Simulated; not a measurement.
Records of electronic-structure calculations.

```json
{"subject": "3-layer 1T-ZrS2 (AA) in a perpendicular field", "lattice_ang": [[3.6393, 0.0, -0.0], [-1.8197, 3.1517, -0.0], [0.0, 0.0, 32.3835]], "atoms": [["S", 0.6667, 0.3333, 0.2779], ["Zr", 0.0, 0.0, 0.3231], ["S", 0.3333, 0.6667, 0.3681], ["S", 0.6667, 0.3333, 0.455], ["Zr", 1.0, 0.0, 0.5], ["S", 0.3333, 0.6667, 0.545], ["S", 0.6667, 0.3333, 0.6319], ["Zr", 1.0, 1.0, 0.6769], ["S", 0.3333, 0.6667, 0.7221]], "method": "plane-wave DFT, PBE-D3(BJ), built-in PAW (and 1 further level or step)", "program": "unnamed code", "settings_of_one_run": "cutoff 420 eV, 18×18×1 k-mesh, smearing width 0.02585 eV, 3 layers, stack 3-layer 1T-ZrS2 (AA), PAW set soft 2", "cost": "12 runs, 5.8 min in all on 4 threads of Intel Xeon Platinum 8488C (Sapphire Rapids), shared host (the runs of this entry)", "notes": "The program’s warnings: xc potential rough in thin density. Semilocal functionals give gaps that are too small, and excitons are not included. Spin-orbit coupling is left out.", "results": {"gap_without_field": "0.973 eV", "ionisation_energy_upper_face": "6.37 eV", "electron_affinity_upper_face": "5.40 eV", "equivalent_conductor_thickness_atoms_held": "14.4 Å"}}
```

[Logs are printed without paths, hosts, clocks, repeated set-up lines and the standing remarks that a program may print on its own settings, such as how far it seeks lower states.]

[Hosts, paths, dates, database ids (printed as entryN), source tags and the programs' standing remarks are cut or masked in the printed files.]

[Maps of the electrostatic potential energy from the program leave out the sawtooth potential of an applied field or a dipole correction, so their vacuum need not be flat; planar profiles and work functions include it.]
